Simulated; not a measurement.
## O on Pb(100): change of the work function

Wanted: Δφ(θ) for O/Pb(100), starting from the top site.

Calculated with an electronic-structure code; plane-wave DFT, PBEsol, built-in PAW, in the first sound run; inputs show where later runs differ.

**1. Starting point**

The cell holds 4 atoms: 4 Pb. Cell: a = 3.500 Å, b = 3.500 Å, c = 25.425 Å, α = 90.0°, β = 90.0°, γ = 90.0°. Vacuum lies along c.

**2. The clean slab**

The bare slab comes first, as the zero from which every change is counted. The two lowest layers are held at bulk places and the upper ones relax. The dipole correction removes the false field that a one-sided slab makes across the periodic vacuum, so each face gets a flat vacuum level of its own.

input.yaml

```yaml
crystal:
  lattice:
    - [3.5001785669, 0.0, 0.0]
    - [0.0, 3.5001785669, 0.0]
    - [0.0, 0.0, 25.425]
  atoms:
    - { symbol: Pb, position: [0.5, 0.5, 0.3539823009] }
    - { symbol: Pb, position: [0.0, 0.0, 0.4513274336] }
    - { symbol: Pb, position: [0.5, 0.5, 0.5486725664] }
    - { symbol: Pb, position: [0.0, 0.0, 0.6460176991] }
kpoints:
  mp_grid: { grid: [9, 9, 1] }
hamiltonian:
  xc: pbesol
scf:
  occupations: { method: fermi_dirac, width: 0.1 }
  convergence: { dr2_threshold: 1.0e-08 }
efield:
  axis: 3
  dipole_correction: true
  ramp_position: 0.97
  ramp_width: 0.06
relax:
  f_tol: 0.02
  max_steps: 60
  constraints: [{ sites: [0, 1] }]
output:
  write_potential: true
  write_density: true
  volumetric_format: npy
```

Started as:

```bash
> dft run input.yaml --threads 4 --pin off --max-ram 12288MiB --backend cpu --events-out ev --progress --plain --runs-dir out
```

Numbers of over 12 decimals in the logs are rounded to 6 here.

The log of the run:

```text
Engine: dft, aarch64-unknown-linux-gnu
Pseudopotentials: kind: paw
Pseudopotential: Pb, paw, valence charge 14, recommended cutoff 420 eV (normal), Pb.paw
Functional definition: PBEsol
  exchange = pbesol_x
  correlation = pbesol_c
Crystal: 4 atoms, lattice volume = 311.488 Å³
Basis set: ecut = 420 eV, 6073 PW (Γ), exchange–correlation on 48×48×360 points (8 copies of the dense FFT grid, shifted against one another)
Bands: 34, of which v1, the nominal top of the filled ones, is band 28 counted from 1 (27 counted from 0)
Symmetry: 8 space group operations
k-points: 15 of 81
Non-local potential: Pb, projectors of the file, l = 0: 2, l = 1: 2, l = 2: 2, l = 3: 2
PAW form: soft (Blöchl's): semilocal exchange-correlation on the pseudo side does not see the compensation charge
PAW frozen core: Pb, regenerated for the run's functional, and the local potential with it (the file was generated under x = pbe(κ = 0.804, μ = 0.219515), c = pbe(β = 0.066725))
PAW one-centre angular grid: Pb, 590 points (default); XC on 64 Gauss nodes
Initial density: superposition of atomic densities (neutral atoms: chi_scale 0, normalization atom), corrected by the library's trained network
Initial wavefunctions: pseudopotential atomic-orbital guess
Functional: x = pbesol(κ = 0.804, μ = 0.123457), c = pbesol(β = 0.046)
SCF iter   1: F=—  HF=-47019.140311 eV  |F-HF|=—  |Δ(HF+E_count)|=         —  Δρ=1.59e-3  dr2=1.09e-2  ethr=1.77e-3  p=0.000 e·Å  D=2.40e-15 V/Å  ΔV_dip=-0.00 eV  dr2_dipole=5.78e-10  V_vac-E_F(+/−)=3.69/3.69 eV  ⟨swp⟩=7.9  Hψ=2336  notcnv=0
efield: sawtooth ramp at fractional position 0.9700 (set: `efield.ramp_position`, or a place that a band, a saddle search or an elastic batch's reference lends), width 0.0600; the density the first Hamiltonian is built on has a dipole p = 0.000 e·Å; the dipole correction subtracts the counter field D = 2.40e-15 V/Å, which shifts the + side's vacuum level by -0.00 eV against the − side's; the planar-averaged density in the ramp window peaks in size at 6.1e-6 e/Å³
preconditioner: auto → LDOS  [insulator: Δε(μ)=0.347 eV  Ē_g=15.736 eV  σ=0.100 eV  W_gap=0.57  n_scr=52 (ndim 8)  ℏωp=15.7 eV  f_vac=0.550  D(μ)=1.52/eV (n_scr^D=6)  ε∞_Penn≈2.0  β→1.0]
SCF iter   2: F=—  HF=-47019.139262 eV  |F-HF|=—  |Δ(HF+E_count)|=   1.05e-3  Δρ=7.43e-4  dr2=1.52e-3  ethr=1.94e-5  p=-0.000 e·Å  D=-3.47e-6 V/Å  ΔV_dip=0.00 eV  dr2_dipole=2.29e-8  V_vac-E_F(+/−)=3.83/3.83 eV  ⟨swp⟩=2.3  Hψ=1106  notcnv=0  defer=1
SCF iter   3: F=—  HF=-47019.138825 eV  |F-HF|=—  |Δ(HF+E_count)|=   4.37e-4  Δρ=2.38e-4  dr2=2.17e-4  ethr=2.71e-6  p=0.000 e·Å  D=5.39e-6 V/Å  ΔV_dip=-0.00 eV  dr2_dipole=1.36e-8  V_vac-E_F(+/−)=3.81/3.81 eV  ⟨swp⟩=2.0  Hψ=932  notcnv=0  defer=1
SCF iter   4: F=—  HF=-47019.138779 eV  |F-HF|=—  |Δ(HF+E_count)|=   4.61e-5  Δρ=5.22e-5  dr2=1.58e-5  ethr=3.88e-7  p=0.000 e·Å  D=7.83e-7 V/Å  ΔV_dip=-0.00 eV  dr2_dipole=6.77e-10  V_vac-E_F(+/−)=3.82/3.82 eV  ⟨swp⟩=2.0  Hψ=932  notcnv=0  defer=1
SCF iter   5: F=—  HF=-47019.138776 eV  |F-HF|=—  |Δ(HF+E_count)|=   2.89e-6  Δρ=1.59e-5  dr2=1.39e-6  ethr=2.82e-8  p=0.000 e·Å  D=6.91e-7 V/Å  ΔV_dip=-0.00 eV  dr2_dipole=2.49e-11  V_vac-E_F(+/−)=3.82/3.82 eV  ⟨swp⟩=2.0  Hψ=934  notcnv=0  defer=1
SCF iter   6: F=—  HF=-47019.138805 eV  |F-HF|=—  |Δ(HF+E_count)|=   2.90e-5  Δρ=3.36e-6  dr2=3.92e-8  ethr=2.48e-9  p=0.000 e·Å  D=7.98e-8 V/Å  ΔV_dip=-0.00 eV  dr2_dipole=3.92e-13  V_vac-E_F(+/−)=3.82/3.82 eV  ⟨swp⟩=2.0  Hψ=913  notcnv=0  defer=1
SCF iter   7: F=-47019.138805 eV  HF=-47019.138805 eV  |F-HF|=2.65e-9  |Δ(HF+E_count)|=   3.69e-8  Δρ=9.57e-7  dr2=2.99e-9  ethr=1.79e-11  p=-0.000 e·Å  D=-1.44e-8 V/Å  ΔV_dip=0.00 eV  dr2_dipole=1.82e-12  V_vac-E_F(+/−)=3.82/3.82 eV  ⟨swp⟩=9.9  Hψ=3684  notcnv=0
SCF 1 converged in 7 iterations: F = -47019.138805 eV  dr2 = 2.99e-9
  greatest PAW one-centre occupation: 0.979 electrons in one spin orbital (limit 2), on the Pb atom at site 0 (counted from 0), in its partial waves of l = 2
relax step   1: F+E_penalty+E_count = -47019.13880505 eV  Δ(F+E_penalty+E_count) = +0.000e0 eV  max|allowed force component| = 4.603e-1 eV/Å  Δτ_max = 0.0000 Å  (7 SCF iters, accepted)
Initial density: handed on by an earlier stage of this run
Initial wavefunctions: those handed on with the density
iter 1 solved again at ethr=2.66e-5 eV; its pass at ethr=3.10e-3 eV (dr2=1.49e-2 eV) is discarded
SCF iter   1: F=—  HF=-47019.185198 eV  |F-HF|=—  |Δ(HF+E_count)|=         —  Δρ=9.98e-4  dr2=1.64e-2  ethr=2.66e-5  p=0.000 e·Å  D=2.48e-8 V/Å  ΔV_dip=-0.00 eV  dr2_dipole=3.77e-3  V_vac-E_F(+/−)=3.85/3.85 eV  ⟨swp⟩=1.6  Hψ=2153  notcnv=0  defer=1
efield: sawtooth ramp at fractional position 0.9700 (set: `efield.ramp_position`, or a place that a band, a saddle search or an elastic batch's reference lends), width 0.0600; the density the first Hamiltonian is built on has a dipole p = 0.000 e·Å; the dipole correction subtracts the counter field D = 2.48e-8 V/Å, which shifts the + side's vacuum level by -0.00 eV against the − side's; the planar-averaged density in the ramp window peaks in size at 3.6e-7 e/Å³
preconditioner: auto → LDOS  [metal: Δε(μ)=0.225 eV  Ē_g=15.820 eV  σ=0.100 eV  W_gap=0.42  n_scr=52 (ndim 8)  ℏωp=15.7 eV  f_vac=0.556  D(μ)=1.45/eV (n_scr^D=6)  β→1.0]
SCF iter   2: F=—  HF=-47019.184140 eV  |F-HF|=—  |Δ(HF+E_count)|=   1.06e-3  Δρ=3.08e-4  dr2=5.12e-3  ethr=2.66e-5  p=-0.002 e·Å  D=-1.09e-3 V/Å  ΔV_dip=0.03 eV  dr2_dipole=1.66e-3  V_vac-E_F(+/−)=3.90/3.87 eV  ⟨swp⟩=2.0  Hψ=567  notcnv=0  defer=1
SCF iter   3: F=—  HF=-47019.183889 eV  |F-HF|=—  |Δ(HF+E_count)|=   2.51e-4  Δρ=1.50e-4  dr2=4.29e-4  ethr=9.15e-6  p=-0.001 e·Å  D=-7.33e-4 V/Å  ΔV_dip=0.02 eV  dr2_dipole=9.87e-5  V_vac-E_F(+/−)=3.88/3.86 eV  ⟨swp⟩=1.8  Hψ=550  notcnv=0  defer=1
SCF iter   4: F=—  HF=-47019.183849 eV  |F-HF|=—  |Δ(HF+E_count)|=   3.95e-5  Δρ=2.99e-5  dr2=9.33e-6  ethr=7.66e-7  p=-0.002 e·Å  D=-9.48e-4 V/Å  ΔV_dip=0.02 eV  dr2_dipole=2.53e-6  V_vac-E_F(+/−)=3.89/3.87 eV  ⟨swp⟩=2.8  Hψ=894  notcnv=0  defer=1
SCF iter   5: F=—  HF=-47019.183873 eV  |F-HF|=—  |Δ(HF+E_count)|=   2.37e-5  Δρ=8.61e-6  dr2=7.55e-7  ethr=1.67e-8  p=-0.002 e·Å  D=-1.05e-3 V/Å  ΔV_dip=0.03 eV  dr2_dipole=1.26e-7  V_vac-E_F(+/−)=3.89/3.86 eV  ⟨swp⟩=2.9  Hψ=1007  notcnv=0  defer=1
SCF iter   6: F=—  HF=-47019.183873 eV  |F-HF|=—  |Δ(HF+E_count)|=   2.52e-8  Δρ=2.41e-6  dr2=3.08e-8  ethr=1.35e-9  p=-0.002 e·Å  D=-1.04e-3 V/Å  ΔV_dip=0.03 eV  dr2_dipole=4.68e-9  V_vac-E_F(+/−)=3.89/3.87 eV  ⟨swp⟩=2.9  Hψ=959  notcnv=0  defer=1
SCF iter   7: F=-47019.183873 eV  HF=-47019.183873 eV  |F-HF|=1.27e-9  |Δ(HF+E_count)|=   6.32e-9  Δρ=6.69e-7  dr2=2.85e-9  ethr=1.79e-11  p=-0.002 e·Å  D=-1.04e-3 V/Å  ΔV_dip=0.03 eV  dr2_dipole=1.06e-11  V_vac-E_F(+/−)=3.89/3.87 eV  ⟨swp⟩=9.4  Hψ=3669  notcnv=0
SCF 2 converged in 7 iterations: F = -47019.183873 eV  dr2 = 2.85e-9
  greatest PAW one-centre occupation: 0.978 electrons in one spin orbital (limit 2), on the Pb atom at site 0 (counted from 0), in its partial waves of l = 2
relax step   2: F+E_penalty+E_count = -47019.18387305 eV  Δ(F+E_penalty+E_count) = -4.507e-2 eV  max|allowed force component| = 6.773e-2 eV/Å  Δτ_max = 0.1277 Å  (7 SCF iters, accepted)
SCF iter   1: F=—  HF=-47019.184553 eV  |F-HF|=—  |Δ(HF+E_count)|=         —  Δρ=1.56e-4  dr2=7.47e-4  ethr=6.77e-6  p=-0.002 e·Å  D=-1.04e-3 V/Å  ΔV_dip=0.03 eV  dr2_dipole=2.54e-4  V_vac-E_F(+/−)=3.90/3.87 eV  ⟨swp⟩=3.7  Hψ=1434  notcnv=0  defer=1
efield: sawtooth ramp at fractional position 0.9700 (set: `efield.ramp_position`, or a place that a band, a saddle search or an elastic batch's reference lends), width 0.0600; the density the first Hamiltonian is built on has a dipole p = -0.002 e·Å; the dipole correction subtracts the counter field D = -1.04e-3 V/Å, which shifts the + side's vacuum level by +0.03 eV against the − side's; the planar-averaged density in the ramp window peaks in size at 3.5e-7 e/Å³
preconditioner: auto → LDOS  [metal: Δε(μ)=0.212 eV  Ē_g=15.818 eV  σ=0.100 eV  W_gap=0.42  n_scr=52 (ndim 8)  ℏωp=15.7 eV  f_vac=0.555  D(μ)=1.48/eV (n_scr^D=6)  β→1.0]
SCF iter   2: F=—  HF=-47019.184514 eV  |F-HF|=—  |Δ(HF+E_count)|=   3.86e-5  Δρ=5.22e-5  dr2=1.48e-4  ethr=1.33e-6  p=-0.003 e·Å  D=-1.52e-3 V/Å  ΔV_dip=0.04 eV  dr2_dipole=4.86e-5  V_vac-E_F(+/−)=3.91/3.87 eV  ⟨swp⟩=1.1  Hψ=632  notcnv=0  defer=1
SCF iter   3: F=—  HF=-47019.184504 eV  |F-HF|=—  |Δ(HF+E_count)|=   9.72e-6  Δρ=2.03e-5  dr2=6.44e-6  ethr=2.65e-7  p=-0.002 e·Å  D=-1.30e-3 V/Å  ΔV_dip=0.03 eV  dr2_dipole=7.80e-7  V_vac-E_F(+/−)=3.90/3.87 eV  ⟨swp⟩=1.9  Hψ=569  notcnv=0  defer=1
SCF iter   4: F=—  HF=-47019.184532 eV  |F-HF|=—  |Δ(HF+E_count)|=   2.77e-5  Δρ=7.09e-6  dr2=4.85e-7  ethr=1.15e-8  p=-0.002 e·Å  D=-1.31e-3 V/Å  ΔV_dip=0.03 eV  dr2_dipole=1.40e-8  V_vac-E_F(+/−)=3.90/3.87 eV  ⟨swp⟩=2.3  Hψ=877  notcnv=0  defer=1
SCF iter   5: F=-47019.184532 eV  HF=-47019.184532 eV  |F-HF|=1.50e-9  |Δ(HF+E_count)|=   3.98e-8  Δρ=1.12e-6  dr2=6.89e-9  ethr=1.79e-11  p=-0.002 e·Å  D=-1.32e-3 V/Å  ΔV_dip=0.03 eV  dr2_dipole=1.83e-9  V_vac-E_F(+/−)=3.90/3.87 eV  ⟨swp⟩=8.9  Hψ=4250  notcnv=0
SCF 3 converged in 5 iterations: F = -47019.184532 eV  dr2 = 6.89e-9
relax step   3: F+E_penalty+E_count = -47019.18453197 eV  Δ(F+E_penalty+E_count) = -6.589e-4 eV  max|allowed force component| = 1.113e-2 eV/Å  Δτ_max = 0.0210 Å  (5 SCF iters, accepted)
NSCF: frozen V_eff on 15 k-points
the band table was solved once a step of the walk had ended and its energy, with any forces and stress, was formed, with the checks that follow a solve (2517 applications of the Hamiltonian). They found nothing against the state; the energy, forces and stress were not computed again (output.eigenvalues in the input reference)
WARN: The input density's exchange-correlation potential varies sharply where the density is thin. Do not read a vacuum level from v_tot or v_xc, or from such a field of the output density. On a cell that repeats whose density bears no net charge and no dipole along the vacuum's axis use v_es (v_loc + v_h of the components); under efield.dipole_correction with no amplitude use v_es + v_field, which holds any external [...]
SCF converged after 5 iterations
Free energy (F): -47019.184532 eV
Harris-Foulkes:  -47019.184532 eV  (|F-HF|=1.50e-9)
Internal energy: -47019.132516 eV  (E = F + TS)
E sigma→0 (E₀):  -47019.158524 eV
Entropy (-TS):   -0.052016 eV (-13.004 meV/atom)
Fermi energy:    1.870492 eV
Dipole field:    D = -0.001272 V/Å  (p = -0.002190 e·Å, saw-weighted, corrected)
Work function:   Φ+ = 3.9027 eV   Φ− = 3.8703 eV
Levels:          The Fermi level and band energies are counted from a zero that moves with the ramp; work functions are not
--- Per-component energies (eV) ---
  E_band       = -655.682651
  E_kinetic    = 1154.419220
  E_local      = -42225.345487  (includes V_loc(G=0)·N_el)
  E_nonlocal   = 1406.473514
  E_hartree    = 20439.640276
  E_xc         = -874.518597
  E_vxc        = -528.933052  (∫ρ·V_xc dr)
  E_paw        = -41022.571291  (= ΣΔE_a)
  E_vpaw       = -1341.574084  (= ΣTr[D̂ρ^β])
  E_aug_tail   = 0.000193  (compensation charges beyond the density's cutoff)
  E_efield     = 0.000001  (sawtooth field / dipole correction)
  E_vefield    = -0.000936  (∫n·V_field dr)
  E_ewald      = 14102.521187
  E_core_change = 0.248466  (= ΣΔE_core)
  E_smearing   = -0.052016  (= −TS)
  E_closure    = -0.000000  (closes the sum)
  Σ components = -47019.184532   (vs F -47019.184532, Δ=0.00e0)
--- Forces (eV/Å), atoms counted from 1 ---
  atom   1  Pb     0.00000000    -0.00000000     0.33014566
  atom   2  Pb    -0.00000000     0.00000000    -0.33088820
  atom   3  Pb    -0.00000000     0.00000000    -0.01039920
  atom   4  Pb     0.00000000     0.00000000     0.01113158
  max |Σ_I F_I| component: 1.02e-5 eV/Å
--- Band table (eV; the first three rows and the last of 15) ---
  k-point 0: bands = [... 24 lower, -0.6619, 1.3710, 3.7430, 4.1313, 4.1313, 5.1184, 5.1184, 5.3356, ... 2 higher]
  k-point 1: bands = [... 24 lower, -0.5052, 1.2277, 2.7485, 3.2095, 4.3140, 4.6897, 4.8314, 5.2820, ... 2 higher]
  k-point 2: bands = [... 24 lower, -0.2085, 0.2250, 1.0507, 2.1359, 3.2209, 4.3155, 4.8465, 5.1552, ... 2 higher]
  k-point 14: bands = [... 24 lower, -1.0879, -0.7166, -0.1151, -0.0569, 1.0909, 1.6746, 2.3273, 3.0548, ... 2 higher]
--- Relaxed structure (3 steps of the walk, 3 accepted, 0 SCFs on fresh bases) ---
  F+E_penalty+E_count = -47019.18453197 eV   max|allowed force component| = 1.113e-2 eV/Å
  atoms:
    - { symbol: Pb, position: [0.5, 0.5, 0.3539823009] }
    - { symbol: Pb, position: [0.0, 0.0, 0.451327] }
    - { symbol: Pb, position: [0.5, 0.5, 0.551750] }
    - { symbol: Pb, position: [-7.26968385767658e-18, 0.0, 0.640867] }
```

The job ended after 7.6 s (4 threads of Arm Neoverse V2, shared host; peak memory 0.61 GiB).

The steps of the relaxation:

```tsv
step	energy less that of the first step (eV)	largest force component (eV/Å)
1	0.0000	0.4603
2	-0.0451	0.0677
3	-0.0457	0.0111
```

Forces are held to the 8 operations that the run works with; a distortion that breaks them can't arise in this run.

The atoms that moved most (Å):

```tsv
atom	dx	dy	dz	length
Pb4	0.000	0.000	-0.131	0.131
Pb3	0.000	0.000	0.078	0.078
```

Numbers from this step:

| Property | Result |
| --- | --- |
| energy at zero smearing | -47019.1585 eV |
| work function, upper face | 3.903 eV |
| work function, lower face | 3.870 eV |
| dipole along the normal | -0.002190 e·Å |
| step between the vacuum levels | 0.03235 eV |

Running mean over 2.475 Å of the planar mean; the ramp of the sawtooth is left out. The electron's electrostatic potential energy less the Fermi level by z:

```tsv
z (Å)	electron's electrostatic potential energy less the Fermi level (eV)
3	3.87
4	3.87
5	3.86
6	3.77
7	2.71
8	-2.18
9	-5.22
10	-5.43
11	-5.43
12	-5.23
13	-5.07
14	-5.57
15	-6.54
16	-5.85
17	-3.62
18	1.59
19	3.70
20	3.88
21	3.90
22	3.90
```

The relaxation took 3 steps and lowered the energy by 0.046 eV; the largest force on the free atoms ends at 0.011 eV/Å.

The work function of the upper face is 3.90 eV.

(Continued in part 2 of 4.)

[Logs are printed without paths, hosts, clocks, repeated set-up lines and the standing remarks that a program may print on its own settings, such as how far it seeks lower states.]

[Hosts, paths, dates, database ids (printed as entryN), source tags and the programs' standing remarks are cut or masked in the printed files.]

[Maps of the electrostatic potential energy from the program leave out the sawtooth potential of an applied field or a dipole correction, so their vacuum need not be flat; planar profiles and work functions include it.]
